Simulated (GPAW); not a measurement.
Te2Pd (1T monolayer), treated twice.

The cell holds 3 atoms: 1 Pd and 2 Te. Its edges and angles: a = 4.029 Å, b = 4.029 Å, c = 14.400 Å, α = 90.0°, β = 90.0°, γ = 120.0°. Vacuum lies along c.

```xyz
3
Lattice="4.0291 0.0000 0.0000 -2.0145 3.4893 0.0000 0.0000 0.0000 14.4000" Properties=species:S:1:pos:R:3
Pd    0.0000    0.0000    7.2000
Te    0.0000    2.3262    8.5708
Te    2.0145    1.1631    5.8292
```

The structure was relaxed with PBE. The runs that relaxed it are not among those shown. Spin-orbit coupling is left out unless a run names it.

The first (GPAW, one-shot HSE06 on PBE, PAW, 6×6×1 mesh, static) moved the gap on the mesh from 0.50 eV to 0.70 eV.

Q: What gap does the second give (GPAW, G0W0 on PBE, extrapolated in the cutoff, PAW, 6×6×1 mesh, screening to 80 eV, full frequency, Hilbert transform)?

1.22 eV, that is +0.52 eV from the first. The hybrid holds a fixed share of exchange, while G0W0 computes the screening of this system.

These stock PAW sets were not made for GW; the filled d or f shell of Te lies in the frozen core, which bears on start and correction.

In the G0W0, extrapolated in the cutoff run levels were corrected at 2 k points alone, so a gap called «on the mesh» is the least over those, and an edge elsewhere would be missed.

Wall times in the study that this comes from, which may hold more runs than are used here (GPAW, Te2Pd, 3 atoms, cutoff 450 eV), on shared hosts:

| run | level | k-mesh | bands | screening cutoff | frequencies | hardware | wall time |
| --- | --- | --- | --- | --- | --- | --- | --- |
| SCF | PBE | 9×9×1 | – | – | – | 8 MPI ranks of Arm Neoverse V2 | 6.9 s |
| states at fixed density | PBE | 6×6×1 | 338 | – | – | 7 MPI ranks of Arm Neoverse V2 | 96 s |
| hybrid levels | HSE06 on PBE | 6×6×1 | – | – | – | 8 MPI ranks of Arm Neoverse V2 | 2.9 s |
| G0W0 | PBE | 6×6×1 | – | 80 eV | full frequency | 8 MPI ranks of Arm Neoverse V2 | 3.7 min |

Each time is that of one step. Some steps read the files of earlier runs, which need not all be listed here.

[Paths, hosts, dates, memory and timing lines, banners, echoed tables and standing remarks are left out of the program output.]

[Logs are printed without paths, hosts, clocks, repeated set-up lines and the standing remarks that a program may print on its own settings, such as how far it seeks lower states.]

[Runs of the session that timed out or met a known fault of the program may be left out.]

[Hosts, paths, dates, database ids (printed as entryN), source tags and the programs' standing remarks are cut or masked in the printed files.]
